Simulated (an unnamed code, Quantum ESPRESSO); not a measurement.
# Pt: work function by face, part 2 of 6

Which face of Pt holds its electrons most tightly, and does packing explain the order?

Quantum ESPRESSO 7.5; plane-wave DFT, PBE, GBRV ultrasoft pseudopotentials; geometry and cross-check by the unnamed code with PAW datasets.

So far. Step 2 (Geometry from the unnamed code of (111)): The relaxation lowers the energy by 11 meV an atom. Held were the atoms numbered 3; the forces quoted are those on the free ones.

## Step 3: SCF with pw.x of (111), PBE

Both faces of the slab are alike, so a plain periodic cell serves and symmetry is kept.

Level of this step: plane-wave DFT, PBE, GBRV ultrasoft pseudopotentials (Quantum ESPRESSO 7.5).

File 111.pbe.in:

```
&control
  prefix = '111.pbe'
  outdir = './out'
  pseudo_dir = './pseudo'
  calculation = 'scf'
  tprnfor = .true.
/
&system
  ibrav = 0
  nat = 5
  ntyp = 1
  ecutwfc = 40
  ecutrho = 200
  occupations = 'smearing'
  smearing = 'mv'
  degauss = 0.02
/
&electrons
  conv_thr = 1e-07
  mixing_beta = 0.4
  electron_maxstep = 120
  mixing_mode = 'local-TF'
/
ATOMIC_SPECIES
  Pt  195.0840  pt_pbe_v1.4.uspp.F.UPF
CELL_PARAMETERS angstrom
  2.77185858225975 0.00000000002887 0.00000000000000
  1.38592929110487 2.40049994794929 0.00000000000000
  0.00000000000000 0.00000000000000 25.05285222090000
ATOMIC_POSITIONS crystal
  Pt  0.666666666667 0.666666666667 0.314092401501
  Pt  0.000000000000 -0.000000000000 0.407658762936
  Pt  0.333333333333 0.333333333333 0.500000000000
  Pt  0.666666666667 0.666666666667 0.592341263536
  Pt  -0.000000000000 0.000000000000 0.685907669748
K_POINTS automatic
  12 12 1 0 0 0
```

Started as:

```bash
OMP_NUM_THREADS=1 mpirun -n 4 pw.x -nk 4 -in 111.pbe.in > 111.pbe.out
```

Output:

```text
Program PWSCF v.7.5 starts
[citation notice left out]

     Parallel version (MPI & OpenMP), running on       4 processor cores
     Number of MPI processes:                 4
     Threads/MPI process:                     1

     MPI processes distributed on     1 nodes
[...]
Current dimensions of program PWSCF are:
     Max number of different atomic species (ntypx) = 10
     Max number of k-points (npk) =  40000
     Max angular momentum in pseudopotentials (lmaxx) =  4
     Message from routine setup:
     using ibrav=0 with symmetry is DISCOURAGED, use correct ibrav instead

     K-points division:     npool     =       4
     Subspace diagonalization in iterative solution of the eigenvalue problem:
     a serial algorithm will be used

     G-vector sticks info
     --------------------
     sticks:   dense  smooth     PW     G-vecs:    dense   smooth      PW
     Sum         379     301     97                53811    38531    7129

     Using Slab Decomposition

     bravais-lattice index     =            0
     lattice parameter (alat)  =       5.2381  a.u.
     unit-cell volume          =    1124.9327 (a.u.)^3
     number of atoms/cell      =            5
     number of atomic types    =            1
     number of electrons       =        80.00
     number of Kohn-Sham states=           48
     kinetic-energy cutoff     =      40.0000  Ry
     charge density cutoff     =     200.0000  Ry
     scf convergence threshold =      1.0E-07
     mixing beta               =       0.4000
     number of iterations used =            8  local-TF  mixing
     Exchange-correlation=  SLA  PW   PBX  PBC
                           (   1   4   3   4   0   0   0)

     celldm(1)=   5.238054  celldm(2)=   0.000000  celldm(3)=   0.000000
     celldm(4)=   0.000000  celldm(5)=   0.000000  celldm(6)=   0.000000

     crystal axes: (cart. coord. in units of alat)
               a(1) = (   1.000000   0.000000   0.000000 )
               a(2) = (   0.500000   0.866025   0.000000 )
               a(3) = (   0.000000   0.000000   9.038287 )

     reciprocal axes: (cart. coord. in units 2 pi/alat)
               b(1) = (  1.000000 -0.577350  0.000000 )
               b(2) = ( -0.000000  1.154701  0.000000 )
               b(3) = (  0.000000  0.000000  0.110640 )

     PseudoPot. # 1 for Pt read from file:
     ./pseudo/pt_pbe_v1.4.uspp.F.UPF
     Pseudo is Ultrasoft + core correction, Zval = 16.0
     Generated by new atomic code, or converted to UPF format
     Using radial grid of  985 points,  6 beta functions with:
                l(1) =   0
                l(2) =   0
                l(3) =   1
                l(4) =   1
                l(5) =   2
                l(6) =   2
     Q(r) pseudized with  8 coefficients,  rinner =    1.300   1.300   1.300
                                                       1.300   1.300

     atomic species   valence    mass     pseudopotential
     Pt               16.00   195.08400     Pt( 1.00)

     12 Sym. Ops., with inversion, found ( 6 have fractional translation)

   Cartesian axes

     site n.     atom                  positions (alat units)
         1        Pt     tau(   1) = (   1.0000000   0.5773503   2.8388571  )
         2        Pt     tau(   2) = (   0.0000000   0.0000000   3.6845367  )
         3        Pt     tau(   3) = (   0.5000000   0.2886751   4.5191433  )
         4        Pt     tau(   4) = (   1.0000000   0.5773503   5.3537501  )
         5        Pt     tau(   5) = (   0.0000000   0.0000000   6.1994301  )

     number of k points=    19  Marzari-Vanderbilt smearing, width (Ry)=  0.0200
                       cart. coord. in units 2pi/alat
        k(    1) = (   0.0000000   0.0000000   0.0000000), wk =   0.0138889
        k(    2) = (  -0.0000000   0.0962250   0.0000000), wk =   0.0833333
        k(    3) = (  -0.0000000   0.1924501   0.0000000), wk =   0.0833333
        k(    4) = (  -0.0000000   0.2886751   0.0000000), wk =   0.0833333
        k(    5) = (  -0.0000000   0.3849002   0.0000000), wk =   0.0833333
        k(    6) = (  -0.0000000   0.4811252   0.0000000), wk =   0.0833333
        k(    7) = (   0.0000000  -0.5773503   0.0000000), wk =   0.0416667
        k(    8) = (   0.0833333   0.1443376   0.0000000), wk =   0.0833333
        k(    9) = (   0.0833333   0.2405626   0.0000000), wk =   0.1666667
        k(   10) = (   0.0833333   0.3367877   0.0000000), wk =   0.1666667
[...]
k(   19) = (   0.3333333  -0.5773503   0.0000000), wk =   0.0277778

     Dense  grid:    53811 G-vectors     FFT dimensions: (  24,  24, 216)

     Smooth grid:    38531 G-vectors     FFT dimensions: (  24,  24, 192)

     Initial potential from superposition of free atoms

     starting charge      77.4999, renormalised to      80.0000

     negative rho (up, down):  9.323E-01 0.000E+00
     Starting wfcs are   60 randomized atomic wfcs

     Self-consistent Calculation

     iteration #  1     ecut=    40.00 Ry     beta= 0.40
     Davidson diagonalization with overlap
     ethr =  1.00E-02,  avg # of iterations =  5.5

     negative rho (up, down):  8.798E-01 0.000E+00

     total energy              =   -1053.59414706 Ry
     estimated scf accuracy    <      12.20655714 Ry

     iteration #  2     ecut=    40.00 Ry     beta= 0.40
[...]
negative rho (up, down):  8.584E-01 0.000E+00

[...]
total energy              =   -1053.29554033 Ry
     estimated scf accuracy    <       1.88468538 Ry

     iteration #  3     ecut=    40.00 Ry     beta= 0.40
[...]
negative rho (up, down):  8.619E-01 0.000E+00

[...]
total energy              =   -1053.35107524 Ry
     estimated scf accuracy    <       0.20919133 Ry

     iteration #  4     ecut=    40.00 Ry     beta= 0.40
[...]
negative rho (up, down):  8.712E-01 0.000E+00

[...]
total energy              =   -1053.38717861 Ry
     estimated scf accuracy    <       0.00596676 Ry

     iteration #  5     ecut=    40.00 Ry     beta= 0.40
[...]
negative rho (up, down):  8.858E-01 0.000E+00

[...]
total energy              =   -1053.38699708 Ry
     estimated scf accuracy    <       0.00238006 Ry

     iteration #  6     ecut=    40.00 Ry     beta= 0.40
[...]
negative rho (up, down):  8.878E-01 0.000E+00

[...]
total energy              =   -1053.38689774 Ry
     estimated scf accuracy    <       0.00125769 Ry

     iteration #  7     ecut=    40.00 Ry     beta= 0.40
[...]
negative rho (up, down):  8.872E-01 0.000E+00

[...]
total energy              =   -1053.38685090 Ry
     estimated scf accuracy    <       0.00104294 Ry

     iteration #  8     ecut=    40.00 Ry     beta= 0.40
[...]
negative rho (up, down):  8.830E-01 0.000E+00

[...]
total energy              =   -1053.38655651 Ry
     estimated scf accuracy    <       0.00096915 Ry

     iteration #  9     ecut=    40.00 Ry     beta= 0.40
[...]
negative rho (up, down):  8.822E-01 0.000E+00

[...]
total energy              =   -1053.38649001 Ry
     estimated scf accuracy    <       0.00057705 Ry

     iteration # 10     ecut=    40.00 Ry     beta= 0.40
[...]
negative rho (up, down):  8.703E-01 0.000E+00

[...]
total energy              =   -1053.38578335 Ry
     estimated scf accuracy    <       0.00049577 Ry

     iteration # 11     ecut=    40.00 Ry     beta= 0.40
[...]
negative rho (up, down):  8.706E-01 0.000E+00

[...]
total energy              =   -1053.38582466 Ry
     estimated scf accuracy    <       0.00002734 Ry

     iteration # 12     ecut=    40.00 Ry     beta= 0.40
[...]
negative rho (up, down):  8.706E-01 0.000E+00

[...]
total energy              =   -1053.38582340 Ry
     estimated scf accuracy    <       0.00000474 Ry

     iteration # 13     ecut=    40.00 Ry     beta= 0.40
[...]
negative rho (up, down):  8.709E-01 0.000E+00

[...]
total energy              =   -1053.38582304 Ry
     estimated scf accuracy    <       0.00000163 Ry

     iteration # 14     ecut=    40.00 Ry     beta= 0.40
[...]
negative rho (up, down):  8.708E-01 0.000E+00

[...]
total energy              =   -1053.38582324 Ry
     estimated scf accuracy    <       0.00000024 Ry

     iteration # 15     ecut=    40.00 Ry     beta= 0.40
[...]
negative rho (up, down):  8.707E-01 0.000E+00

[...]
End of self-consistent calculation

          k = 0.0000 0.0000 0.0000 (  4751 PWs)   bands (ev):

   -45.8910 -45.6888 -45.6302 -45.6302 -45.5871 -45.5261 -45.5261 -45.5223
   -45.5223 -45.0995 -45.0995 -45.0994 -45.0994 -44.9661 -44.9655  -2.6147
    -1.6245  -0.6297   0.0251   0.0520   3.0348   3.1534   3.3833   3.3833
     3.5306   3.5306   3.6071   3.6426   3.6426   4.0852   4.0852   4.0956
     4.0956   4.6204   5.4261   5.4261   5.6827   5.6827   6.1613   6.1613
     6.7322   6.7322   6.8210   6.9784   6.9784   7.4627  12.0067  12.4793

          k =-0.0000 0.0962 0.0000 (  4823 PWs)   bands (ev):

   -45.8845 -45.6952 -45.6450 -45.6367 -45.5917 -45.5478 -45.5456 -45.5322
   -45.5280 -45.1237 -45.1236 -45.1055 -45.1054 -44.9635 -44.9630  -2.3684
    -1.3832  -0.3856   0.2576   0.2970   2.9362   2.9997   3.2337   3.4553
     3.5346   3.5631   3.6339   3.6706   3.8239   3.9471   4.0263   4.2439
     4.2713   4.2979   5.2480   5.2882   5.6886   5.6944   5.8951   6.0955
     6.1522   6.6358   6.7277   6.9871   7.7943   8.6204  12.1740  12.6650

          k =-0.0000 0.1925 0.0000 (  4827 PWs)   bands (ev):

   -45.8673 -45.7427 -45.6556 -45.6542 -45.6268 -45.6149 -45.5760 -45.5488
   -45.5435 -45.1891 -45.1890 -45.1218 -45.1217 -44.9565 -44.9562  -1.6799
    -0.7300   0.2503   0.8474   0.9369   2.4774   2.7751   2.8862   3.1503
     3.3727   3.5629   3.7297   3.8310   3.9842   4.0603   4.0823   4.3419
     4.6147   4.7634   4.8262   5.1731   5.1823   5.4324   5.6570   6.1235
     6.1245   6.7090   7.0070   7.2685   8.8118  10.1432  12.6543  13.2202

          k =-0.0000 0.2887 0.0000 (  4815 PWs)   bands (ev):

   -45.8492 -45.8278 -45.7078 -45.7002 -45.6779 -45.6459 -45.5877 -45.5713
   -45.5646 -45.2769 -45.2767 -45.1440 -45.1439 -44.9472 -44.9471  -0.7416
     0.0538   0.8152   1.2993   1.5542   1.9063   2.4572   2.7757   2.8913
     3.2765   3.5214   3.7075   3.9482   4.1018   4.3078   4.3726   4.6765
     4.8967   4.9983   5.1215   5.4382   5.4866   5.6855   5.8854   6.1484
     6.4695   6.6777   7.0273   7.9280   9.7124  11.6719  13.3958  14.0632

          k =-0.0000 0.3849 0.0000 (  4819 PWs)   bands (ev):

   -45.9161 -45.8586 -45.7979 -45.7426 -45.7015 -45.6396 -45.5986 -45.5937
   -45.5857 -45.3625 -45.3622 -45.1661 -45.1660 -44.9381 -44.9380  -0.0051
     0.4938   0.8213   1.2100   1.4405   1.5525   2.0449   2.7612   3.1188
     3.4794   3.6208   3.8576   3.9348   4.5497   4.6654   5.0283   5.1194
     5.4119   5.8886   5.9080   5.9731   6.1483   6.3851   6.5615   6.6164
     6.7552   6.9011   7.0680   8.6238  10.5539  13.0104  14.4231  15.1561

          k =-0.0000 0.4811 0.0000 (  4823 PWs)   bands (ev):

   -45.9803 -45.8994 -45.8632 -45.7354 -45.7187 -45.6402 -45.6101 -45.6081
   -45.6011 -45.4230 -45.4224 -45.1822 -45.1821 -44.9316 -44.9315   0.1945
     0.4451   0.7722   0.9382   1.2238   1.3831   1.7728   2.6377   3.1043
     3.2156   3.7736   4.0565   4.3624   4.5674   5.3494   5.4723   5.9223
     6.3344   6.5236   6.8047   6.8427   6.9349   7.0216   7.1368   7.3995
     7.4264   7.6257   7.8200   9.5188  11.4888  13.0288  13.7307  14.4608

[...]
the Fermi energy is     7.0033 ev

!    total energy              =   -1053.38582328 Ry
     estimated scf accuracy    <       0.00000001 Ry
     smearing contrib. (-TS)   =      -0.00157947 Ry
     internal energy E=F+TS    =   -1053.38424381 Ry

     The total energy is F=E-TS. E is the sum of the following terms:
     one-electron contribution =   -7959.51263570 Ry
     hartree contribution      =    4007.73125532 Ry
     xc contribution           =    -284.31998776 Ry
     ewald contribution        =    3182.71712434 Ry

     convergence has been achieved in  15 iterations

     negative rho (up, down):  8.707E-01 0.000E+00

     Forces acting on atoms (cartesian axes, Ry/au):

     atom    1 type  1   force =     0.00000000    0.00000000    0.00189007
     atom    2 type  1   force =     0.00000000   -0.00000000    0.00073291
     atom    3 type  1   force =    -0.00000000    0.00000000    0.00000000
     atom    4 type  1   force =     0.00000000    0.00000000   -0.00073291
     atom    5 type  1   force =    -0.00000000   -0.00000000   -0.00189007

     Total force =     0.002867     Total SCF correction =     0.000841
     SCF correction compared to forces is large: reduce conv_thr to get better values

[...]
=------------------------------------------------------------------------------=
   JOB DONE.
=------------------------------------------------------------------------------=
```

Read from the output:

```
free energy  : -14332.0443 eV
Fermi energy : 7.003 eV
```

## Step 4: Potential by pp.x of (111)

plot_num = 11 writes the bare and Hartree potential. It leaves out exchange and correlation, which fade slowly, so it flattens close to the surface.

File 111.pbe.pot.in:

```
&inputpp
  prefix = '111.pbe'
  outdir = './out'
  filplot = '111.pbe.pot.dat'
  plot_num = 11
/
```

Started as:

```bash
OMP_NUM_THREADS=1 mpirun -n 4 pp.x -in 111.pbe.pot.in > 111.pbe.pot.out
```

Output:

```text
[banner, memory and clock lines left out]
Program POST-PROC v.7.5 starts

          URL

     ./out/111.pbe.save/

     IMPORTANT: XC functional enforced from input :
     Exchange-correlation= PBE
                           (   1   4   3   4   0   0   0)
     Any further DFT definition will be discarded
     Please, verify this is what you really want

     negative rho (up, down):  8.707E-01 0.000E+00

     Calling punch_plot, plot_num =  11
     Writing data to file  111.pbe.pot.dat
     Message from routine chdens:
     namelist plot not found or invalid, exiting
```

Numbers from this step:

| Property | Result |
| --- | --- |
| work function of the upper face | 5.739 eV |
| slope of the potential above | 1.64e-4 eV/Å |
| upper vacuum line continued to the top atoms, over the Fermi level | 5.738 eV |
| work function of the lower face | 5.738 eV |
| slope of the potential below | -1.57e-4 eV/Å |
| lower vacuum line continued to the bottom atoms, over the Fermi level | 5.738 eV |

The potential energy, planar mean oscillates, so the rows of the table below give means over windows of 2.32 Å about each position, cut where the curve ends. Its maxima inside the range that stand out by 2 % of the span (Å: eV): 9.0: 0.489, 11.4: -0.0290, 13.7: -0.0287, 16.0: 0.489. Its minima: 7.9: -25.0, 10.2: -25.3, 12.5: -25.4, 14.8: -25.3, 17.2: -25.0.

Electrostatic potential energy of an electron; zero at the Fermi level. Potential energy, planar mean against z; means over each step:

z (Å), potential energy, planar mean (eV) and a bar from the least value:
```
     1.16        5.7 ##############################
     3.48        5.7 ##############################
     5.80        4.8 ############################
     8.12      -11.4 #
    10.44      -11.9 
    12.76      -12.0 
    15.08      -11.8 
    17.40      -10.9 ##
    19.72        5.5 ##############################
    22.04        5.7 ##############################
    24.36        5.7 ##############################
```

## Step 5: Ground state of (111), PBEsol

The same atoms under a second functional.

Level of this step: plane-wave DFT, PBEsol, GBRV ultrasoft pseudopotentials (Quantum ESPRESSO 7.5).

111.pbesol.in, as its differences from the input of step 3:

```diff
@@ -1,3 +1,3 @@
 &control
-  prefix = '111.pbe'
+  prefix = '111.pbesol'
   outdir = './out'
@@ -24,3 +24,3 @@
 ATOMIC_SPECIES
-  Pt  195.0840  pt_pbe_v1.4.uspp.F.UPF
+  Pt  195.0840  pt_pbesol_v1.4.uspp.F.UPF
 CELL_PARAMETERS angstrom
```

Started as:

```bash
OMP_NUM_THREADS=1 mpirun -n 4 pw.x -nk 4 -in 111.pbesol.in > 111.pbesol.out
```

Output:

```text
[banner, memory and clock lines left out]
Program PWSCF v.7.5 starts
[...]
Message from routine setup:
[...]
number of electrons       =        80.00
     number of Kohn-Sham states=           48
     kinetic-energy cutoff     =      40.0000  Ry
     charge density cutoff     =     200.0000  Ry
[...]
number of k points=    19  Marzari-Vanderbilt smearing, width (Ry)=  0.0200
[...]
Dense  grid:    53811 G-vectors     FFT dimensions: (  24,  24, 216)
[...]
negative rho (up, down):  9.235E-01 0.000E+00
     Starting wfcs are   60 randomized atomic wfcs
[...]
negative rho (up, down):  8.706E-01 0.000E+00
[...]
estimated scf accuracy    <      12.18466484 Ry
[...]
negative rho (up, down):  8.497E-01 0.000E+00
[...]
estimated scf accuracy    <       1.95544727 Ry
[...]
negative rho (up, down):  8.542E-01 0.000E+00
[...]
estimated scf accuracy    <       0.20205106 Ry
[...]
negative rho (up, down):  8.638E-01 0.000E+00
[...]
estimated scf accuracy    <       0.00608381 Ry
[...]
negative rho (up, down):  8.788E-01 0.000E+00
[...]
estimated scf accuracy    <       0.00258400 Ry
[...]
negative rho (up, down):  8.806E-01 0.000E+00
[...]
estimated scf accuracy    <       0.00159904 Ry
[...]
negative rho (up, down):  8.797E-01 0.000E+00
[...]
estimated scf accuracy    <       0.00132415 Ry
[...]
negative rho (up, down):  8.760E-01 0.000E+00
[...]
estimated scf accuracy    <       0.00117006 Ry
[...]
negative rho (up, down):  8.770E-01 0.000E+00
[...]
estimated scf accuracy    <       0.00074149 Ry
[...]
negative rho (up, down):  8.622E-01 0.000E+00
[...]
estimated scf accuracy    <       0.00085746 Ry
[...]
negative rho (up, down):  8.620E-01 0.000E+00
[...]
estimated scf accuracy    <       0.00003981 Ry
[...]
negative rho (up, down):  8.621E-01 0.000E+00
[...]
estimated scf accuracy    <       0.00000682 Ry
[...]
negative rho (up, down):  8.621E-01 0.000E+00
[...]
estimated scf accuracy    <       0.00000113 Ry
[...]
negative rho (up, down):  8.620E-01 0.000E+00
[...]
estimated scf accuracy    <       0.00000016 Ry
[...]
negative rho (up, down):  8.619E-01 0.000E+00
[...]
the Fermi energy is     6.8501 ev
!    total energy              =   -1052.64384126 Ry
     estimated scf accuracy    <       0.00000001 Ry
     smearing contrib. (-TS)   =      -0.00169694 Ry
     internal energy E=F+TS    =   -1052.64214431 Ry
[...]
one-electron contribution =   -7959.78458896 Ry
     hartree contribution      =    4007.40823298 Ry
     xc contribution           =    -282.98291266 Ry
     ewald contribution        =    3182.71712434 Ry
     convergence has been achieved in  15 iterations
     negative rho (up, down):  8.619E-01 0.000E+00
[...]
Total force =     0.025477     Total SCF correction =     0.001098
[...]
```

This step gave:

```
free energy  : -14321.9491 eV
Fermi energy : 6.850 eV
```

## Step 6: Potential by pp.x of (111)

File 111.pbesol.pot.in:

```
&inputpp
  prefix = '111.pbesol'
  outdir = './out'
  filplot = '111.pbesol.pot.dat'
  plot_num = 11
/
```

Started as:

```bash
OMP_NUM_THREADS=1 mpirun -n 4 pp.x -in 111.pbesol.pot.in > 111.pbesol.pot.out
```

Numbers from this step:

- work function of the upper face: 5.876 eV
- slope of the potential above: 1.45e-4 eV/Å
- upper vacuum line continued to the top atoms, over the Fermi level: 5.876 eV
- work function of the lower face: 5.876 eV
- slope of the potential below: -1.46e-4 eV/Å
- lower vacuum line continued to the bottom atoms, over the Fermi level: 5.876 eV

On (111) the work function under PBEsol lies +0.14 eV from PBE's.

(Part 2 of 6 ends here.)

[Logs are printed without paths, hosts, clocks, repeated set-up lines and the standing remarks that a program may print on its own settings, such as how far it seeks lower states.]

[Hosts, paths, dates, database ids (printed as entryN), source tags and the programs' standing remarks are cut or masked in the printed files.]

[Maps of the electrostatic potential energy from the unnamed code leave out the sawtooth potential of an applied field or a dipole correction, so their vacuum need not be flat; planar profiles and work functions include it.]
